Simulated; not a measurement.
# Scatterers in a linear C chain, part 2 of 6

Wanted: T(E), conductance and thermopower of the chain with each of a few defects.

DFT RPBE, plane waves, PAW; relaxation of a chain's period (the session's first sound run).

So far. Step 2 (The relaxed wire): The cell's length comes to 1.287 Å with no moment.

## Step 3: Bands of the perfect wire

This step: DFT RPBE, plane waves, PAW; channels and complex bands of a perfect chain.

At the relaxed period the Bloch states of the perfect chain are found at each energy: those that move forward count the open channels, and those that decay describe how a disturbance dies away inside the wire itself. An energy step of 0.035 eV is under the 0.039 eV that the program asks for its thermal average at 300 K.

input.yaml

```yaml
crystal:
  lattice:
    - [7.5, 0.0, 0.0]
    - [0.0, 7.5, 0.0]
    - [0.0, 0.0, 1.2867277183]
  atoms:
    - { symbol: C, position: [0.5, 0.5, 0.0] }
kpoints:
  mp_grid: { grid: [1, 1, 63] }
scf:
  occupations: { method: fermi_dirac, width: 0.05 }
hamiltonian:
  xc: rpbe
output:
  transmission:
    e_range: [-2, 2]
    de: 0.035
    kmesh: [1, 1]
    reduced_basis: true
    leads: [[0, 0]]
```

Run with:

```console
> dft run input.yaml --threads 4 --pin off --max-ram 8192MiB --backend cpu --events-out ev --progress --plain --runs-dir out
```

Numbers of over 12 decimals in the logs are rounded to 6 here.

The log of the run:

```text
[...]
Crystal: 1 atoms, lattice volume = 72.378 Å³
Basis set: ecut = 420 eV, 1405 PW (Γ)
Bands: 6, of which v1, the nominal top of the filled ones, is band 2 counted from 1 (1 counted from 0)
Symmetry: 16 space group operations
[...]
k-points: 32 of 63
[...]
SCF iter   1: F=—  HF=-251.361699 eV  |F-HF|=—  |Δ(HF+E_count)|=         —  Δρ=2.56e-3  dr2=1.70e-3  ethr=1.77e-3  ⟨swp⟩=5.5  Hψ=1633  notcnv=0
[...]
SCF iter   6: F=-251.361294 eV  HF=-251.361294 eV  |F-HF|=5.71e-11  |Δ(HF+E_count)|=   4.34e-9  Δρ=1.67e-7  dr2=1.14e-11  ethr=5.01e-11  ⟨swp⟩=2.8  Hψ=767  notcnv=0
SCF 1 converged in 6 iterations: F = -251.361294 eV  dr2 = 1.14e-11
[...]
transmission: 2 of 12 steps passed
transmission: 4 of 12 steps passed
[...]
transmission: 12 of 12 steps passed
SCF converged after 6 iterations
Free energy (F): -251.361294 eV
[...]
Internal energy: -251.357723 eV  (E = F + TS)
E sigma→0 (E₀):  -251.359508 eV
Entropy (-TS):   -0.003571 eV (-3.571 meV/atom)
Fermi energy:    -3.622392 eV
[...]
--- Band table (eV; the first three rows and the last of 32) ---
[...]
--- Transmission ---
  basis      : 497 plane waves across, 2 finite elements along
  points     : 1, standing for a mesh of 1 x 1
  filling    : by the input's occupations and mesh, since the crystals that have channels conduct as metals do. If one of these is a semiconductor, that mesh has misplaced its level
  energies   : 115 from -2.000000 to 1.990000 eV about the Fermi level, 0.035000 eV apart; the leads are filled to 0.000000 eV, and channels, transmission and decay are at -0.005000 eV
  crystal 0  : C1, at the sites [0, 0], period 1.2867 Å: whole cells are its period
    offset         : up to 0.0000 Å between an atom of the period and one for which it stands
    filled         : 111.2 meV over the level at which it is neutral
    channels       : 2.000000e0 a spin
    conductance    : 2.7549e14 S/m² at 300 K; may be off by some 0.0 % by where its bands' edges are placed, 0.0 % from the distance to neutral
```

Wall time 4 s (4 threads of Arm Neoverse V1, shared host); peak memory 0.33 GiB.

Numbers from this step:

```
energy at zero smearing                                  : -251.3595 eV
channels at the energy nearest the Fermi level, one spin : 2
conductance of the lead as this run defines it           : 2.000 G₀
band gap                                                 : 0 eV
```

The open channels of the lead, one spin stays at 2 for energy from -2 to 1.99 eV.

The slowest values at each energy, most degenerate partners merged, listed up to 1.5 1/Å. The Im kz of the slowest decaying states by energy, zero at the Fermi level:

| energy (eV) | decay 1 (Å⁻¹) | decay 2 (Å⁻¹) | decay 3 (Å⁻¹) | decay 4 (Å⁻¹) |
| --- | --- | --- | --- | --- |
| -2.000 | 0.842 | 1.25 | 1.45 | 1.50 |
| -1.790 | 0.844 | 1.23 | 1.43 | 1.48 |
| -1.615 | 0.844 | 1.21 | 1.42 | 1.46 |
| -1.405 | 0.845 | 1.19 | 1.40 | 1.44 |
| -1.195 | 0.845 | 1.16 | 1.38 | 1.42 |
| -0.985 | 0.845 | 1.14 | 1.36 | 1.40 |
| -0.810 | 0.844 | 1.12 | 1.34 | 1.39 |
| -0.600 | 0.843 | 1.09 | 1.32 | 1.37 |
| -0.390 | 0.841 | 1.06 | 1.30 | 1.35 |
| -0.215 | 0.840 | 1.04 | 1.28 | 1.33 |
| -0.005 | 0.837 | 1.01 | 1.26 | 1.31 |
| 0.205 | 0.834 | 0.986 | 1.24 | 1.29 |
| 0.415 | 0.831 | 0.957 | 1.21 | 1.27 |
| 0.590 | 0.828 | 0.932 | 1.19 | 1.25 |
| 0.800 | 0.823 | 0.901 | 1.17 | 1.23 |
| 1.010 | 0.819 | 0.869 | 1.15 | 1.20 |
| 1.185 | 0.815 | 0.841 | 1.13 | 1.18 |
| 1.395 | 0.807 | 0.809 | 1.10 | 1.16 |
| 1.605 | 0.771 | 0.803 | 1.08 | 1.14 |
| 1.815 | 0.733 | 0.797 | 1.05 | 1.11 |

By hand: the program gives 2.7549 × 10^14 S/m² over the cell's cross-section of 56.25 Å² = 5.625 × 10^-19 m², so one cell conducts 1.550 × 10^-4 S. Divided by G0 = 2e²/h = 7.748 × 10^-5 S this is 2.00 G0, a resistance of 6.45 kΩ.

At the computed energy nearest the Fermi level there are 2 channels a spin, and the thermal average gives 2.00 G₀.

## Step 4: Relaxing the junction, 18 atoms, spin none, defect HH set into the chain

This step: DFT RPBE, plane waves, PAW; relaxation of a junction in a chain, ends held.

System of this step: linear C chain, HH set into the chain. The cell holds 18 atoms: 16 C and 2 H. Cell: a = 7.500 Å, b = 7.500 Å, c = 22.057 Å, α = 90.0°, β = 90.0°, γ = 90.0°. Regions: held atoms, 7 atoms (7 C); free atoms, 11 atoms (9 C and 2 H). Vacuum lies along a and b. The structure's axis is c.

11 atoms at the defect are free to relax, while 7 stay where the perfect chain has them, so that the ends still repeat as a lead.

input.yaml

```yaml
crystal:
  lattice:
    - [7.5, 0.0, 0.0]
    - [0.0, 7.5, 0.0]
    - [0.0, 0.0, 22.0570434934]
  atoms:
    - { symbol: C, position: [0.5, 0.5, 0.0] }
    - { symbol: C, position: [0.5, 0.5, 0.058336364] }
    - { symbol: C, position: [0.5, 0.5, 0.116672728] }
    - { symbol: C, position: [0.5, 0.5, 0.175009092] }
    - { symbol: C, position: [0.5, 0.5, 0.233345456] }
    - { symbol: C, position: [0.5, 0.5, 0.29168182] }
    - { symbol: C, position: [0.5, 0.5, 0.350018184] }
    - { symbol: C, position: [0.5, 0.5, 0.408354548] }
    - { symbol: C, position: [0.5, 0.5, 0.466690912] }
    - { symbol: C, position: [0.5, 0.5, 0.591645452] }
    - { symbol: C, position: [0.5, 0.5, 0.649981816] }
    - { symbol: C, position: [0.5, 0.5, 0.70831818] }
    - { symbol: C, position: [0.5, 0.5, 0.766654544] }
    - { symbol: C, position: [0.5, 0.5, 0.824990908] }
    - { symbol: C, position: [0.5, 0.5, 0.883327272] }
    - { symbol: C, position: [0.5, 0.5, 0.941663636] }
    - { symbol: H, position: [0.5, 0.5, 0.512775964] }
    - { symbol: H, position: [0.5, 0.5, 0.551312407] }
kpoints:
  mp_grid: { grid: [1, 1, 3] }
scf:
  occupations: { method: fermi_dirac, width: 0.05 }
hamiltonian:
  xc: rpbe
relax:
  constraints: [{ sites: [0, 1, 2, 3, 13, 14, 15] }]
  f_tol: 0.03
  max_steps: 40
```

The log of the run:

```text
[...]
Crystal: 18 atoms, lattice volume = 1240.709 Å³
Basis set: ecut = 420 eV, 24257 PW (Γ), exchange–correlation on 108×108×300 points (8 copies of the dense FFT grid, shifted against one another)
Bands: 51, of which v1, the nominal top of the filled ones, is band 33 counted from 1 (32 counted from 0)
Symmetry: 8 space group operations
[...]
k-points: 2 of 3 (time reversal used)
[...]
SCF iter   1: F=—  HF=-4049.444512 eV  |F-HF|=—  |Δ(HF+E_count)|=         —  Δρ=4.52e-3  dr2=3.97e-1  ethr=1.77e-3  ⟨swp⟩=12.5  Hψ=694  notcnv=0  defer=9
[...]
SCF iter   9: F=-4049.365269 eV  HF=-4049.365271 eV  |F-HF|=1.64e-6  |Δ(HF+E_count)|=   4.74e-5  Δρ=2.39e-5  dr2=7.60e-6  ethr=3.41e-8  ⟨swp⟩=4.0  Hψ=308  notcnv=0
SCF 1 converged in 9 iterations: F = -4049.365269 eV  dr2 = 7.60e-6
[...]
relax step   1: F+E_penalty+E_count = -4049.36526918 eV  Δ(F+E_penalty+E_count) = +0.000e0 eV  max|allowed force component| = 1.695e1 eV/Å  Δτ_max = 0.0000 Å  (9 SCF iters, dr2 threshold 2.25e-5 eV, accepted)
[...]
SCF iter   9: F=-4051.383743 eV  HF=-4051.383748 eV  |F-HF|=4.17e-6  |Δ(HF+E_count)|=   2.44e-5  Δρ=4.32e-5  dr2=2.13e-5  ethr=1.52e-7  ⟨swp⟩=3.0  Hψ=325  notcnv=0
SCF 2 converged in 9 iterations: F = -4051.383743 eV  dr2 = 2.13e-5
[...]
relax step   2: F+E_penalty+E_count = -4051.38374346 eV  Δ(F+E_penalty+E_count) = -2.018e0 eV  max|allowed force component| = 1.850e0 eV/Å  Δτ_max = 0.1740 Å  (9 SCF iters, dr2 threshold 1.00e-4 eV, accepted)
SCF iter   1: F=—  HF=-4051.469479 eV  |F-HF|=—  |Δ(HF+E_count)|=         —  Δρ=3.39e-3  dr2=1.31e-1  ethr=7.68e-4  ⟨swp⟩=3.5  Hψ=222  notcnv=0  defer=19
[...]
SCF iter   7: F=-4051.422280 eV  HF=-4051.422284 eV  |F-HF|=3.89e-6  |Δ(HF+E_count)|=   6.44e-5  Δρ=6.63e-5  dr2=2.79e-5  ethr=1.52e-7  ⟨swp⟩=3.0  Hψ=315  notcnv=0
SCF 3 converged in 7 iterations: F = -4051.422280 eV  dr2 = 2.79e-5
[...]
relax step   3: F+E_penalty+E_count = -4051.42227963 eV  Δ(F+E_penalty+E_count) = -3.854e-2 eV  max|allowed force component| = 1.758e0 eV/Å  Δτ_max = 0.0309 Å  (7 SCF iters, dr2 threshold 1.00e-4 eV, accepted)
[...]
relax step   4: F+E_penalty+E_count = -4051.46518795 eV  Δ(F+E_penalty+E_count) = -4.291e-2 eV  max|allowed force component| = 3.707e-1 eV/Å  Δτ_max = 0.0235 Å  (7 SCF iters, dr2 threshold 1.00e-4 eV, accepted)
[...]
relax step   5: F+E_penalty+E_count = -4051.46603083 eV  Δ(F+E_penalty+E_count) = -8.429e-4 eV  max|allowed force component| = 4.388e-2 eV/Å  Δτ_max = 0.0040 Å  (7 SCF iters, dr2 threshold 8.59e-6 eV, accepted)
SCF iter   1: F=—  HF=-4051.466375 eV  |F-HF|=—  |Δ(HF+E_count)|=         —  Δρ=3.87e-5  dr2=1.74e-5  ethr=4.95e-7  ⟨swp⟩=2.0  Hψ=151  notcnv=0  defer=19
[...]
SCF iter   6: F=-4051.466056 eV  HF=-4051.466056 eV  |F-HF|=1.33e-8  |Δ(HF+E_count)|=   9.31e-8  Δρ=2.48e-6  dr2=4.24e-8  ethr=1.52e-10  ⟨swp⟩=4.0  Hψ=328  notcnv=0
SCF 6 converged in 6 iterations: F = -4051.466056 eV  dr2 = 4.24e-8
relax step   6: F+E_penalty+E_count = -4051.46605587 eV  Δ(F+E_penalty+E_count) = -2.504e-5 eV  max|allowed force component| = 7.649e-3 eV/Å  Δτ_max = 0.0010 Å  (6 SCF iters, accepted)
SCF converged after 6 iterations
Free energy (F): -4051.466056 eV
[...]
Internal energy: -4051.466049 eV  (E = F + TS)
E sigma→0 (E₀):  -4051.466052 eV
Entropy (-TS):   -0.000007 eV (-0.000 meV/atom)
Fermi energy:    -3.640984 eV
[...]
--- Forces (eV/Å), atoms counted from 1 ---
  atom   1  C     -0.00000000     0.00000000    -2.89793099
  atom   2  C      0.00000000     0.00000000     3.05073155
  atom   3  C      0.00000000     0.00000000    -3.54891463
  atom   4  C      0.00000000     0.00000000    -0.99062897
  atom   5  C      0.00000000     0.00000000     0.00000143
  atom   6  C      0.00000000     0.00000000    -0.00244347
  atom   7  C     -0.00000000     0.00000000     0.00359141
  atom   8  C      0.00000000     0.00000000     0.00274355
  atom   9  C      0.00000000     0.00000000     0.00325522
  atom  10  C      0.00000000     0.00000000    -0.00603000
  atom  11  C      0.00000000     0.00000000     0.00034070
  atom  12  C      0.00000000     0.00000000     0.00198255
  atom  13  C      0.00000000     0.00000000    -0.00103024
  atom  14  C      0.00000000     0.00000000     4.66280930
  atom  15  C      0.00000000     0.00000000    -3.23408315
  atom  16  C      0.00000000     0.00000000     2.95793699
  atom  17  H     -0.00000000     0.00000000    -0.00764857
  atom  18  H     -0.00000000     0.00000000     0.00533431
  max |Σ_I F_I| component: 1.70e-5 eV/Å
--- Relaxed structure (6 steps of the walk, 6 accepted, 0 SCFs on fresh bases) ---
  F+E_penalty+E_count = -4051.46605587 eV   max|allowed force component| = 7.649e-3 eV/Å
  atoms:
    - { symbol: C, position: [0.5, 0.5, 0.0] }
    - { symbol: C, position: [0.5, 0.5, 0.058336] }
    - { symbol: C, position: [0.5, 0.5, 0.116673] }
    - { symbol: C, position: [0.5, 0.5, 0.175009092] }
    - { symbol: C, position: [0.5, 0.5, 0.230601] }
    - { symbol: C, position: [0.5, 0.5, 0.288777] }
    - { symbol: C, position: [0.5, 0.5, 0.344001] }
    - { symbol: C, position: [0.5, 0.5, 0.402874] }
    - { symbol: C, position: [0.5, 0.5, 0.457336] }
    - { symbol: C, position: [0.5, 0.5, 0.598436] }
    - { symbol: C, position: [0.5, 0.5, 0.652937] }
    - { symbol: C, position: [0.5, 0.5, 0.711727] }
    - { symbol: C, position: [0.5, 0.5, 0.767083] }
    - { symbol: C, position: [0.5, 0.5, 0.824991] }
    - { symbol: C, position: [0.5, 0.5, 0.883327272] }
    - { symbol: C, position: [0.5, 0.5, 0.941663636] }
    - { symbol: H, position: [0.5, 0.5, 0.503450] }
    - { symbol: H, position: [0.5, 0.5, 0.552325] }
```

Wall time 17 s (4 threads); peak memory 1 GiB.

Relaxation path:

```
step  energy less that of the first step (eV)  largest force component (eV/Å)
   1                                   0.0000                         16.9507
   2                                  -2.0185                          1.8496
   3                                  -2.0570                          1.7575
   4                                  -2.0999                          0.3707
   5                                  -2.1008                          0.0439
   6                                  -2.1008                          0.0076
```

The run keeps the 8 symmetry operations that it works with, so distortions that break them were not tested.

The atoms that moved most (Å):

| atom | dx | dy | dz | length |
| --- | --- | --- | --- | --- |
| C9 | 0.000 | 0.000 | -0.206 | 0.206 |
| H17 | 0.000 | 0.000 | -0.206 | 0.206 |
| C10 | 0.000 | 0.000 | 0.150 | 0.150 |
| C7 | 0.000 | 0.000 | -0.133 | 0.133 |
| C8 | 0.000 | 0.000 | -0.121 | 0.121 |
| C12 | 0.000 | 0.000 | 0.075 | 0.075 |
| C11 | 0.000 | 0.000 | 0.065 | 0.065 |
| C6 | 0.000 | 0.000 | -0.064 | 0.064 |

The largest force component on a free atom ends at 0.008 eV/Å, under the limit of 0.03. The first H ends nearest to C at 1.02 Å.

(Part 2 of 6 ends here.)

[Logs are printed without paths, hosts, clocks, repeated set-up lines and the standing remarks that a program may print on its own settings, such as how far it seeks lower states.]

[Hosts, paths, dates, database ids (printed as entryN), source tags and the programs' standing remarks are cut or masked in the printed files.]
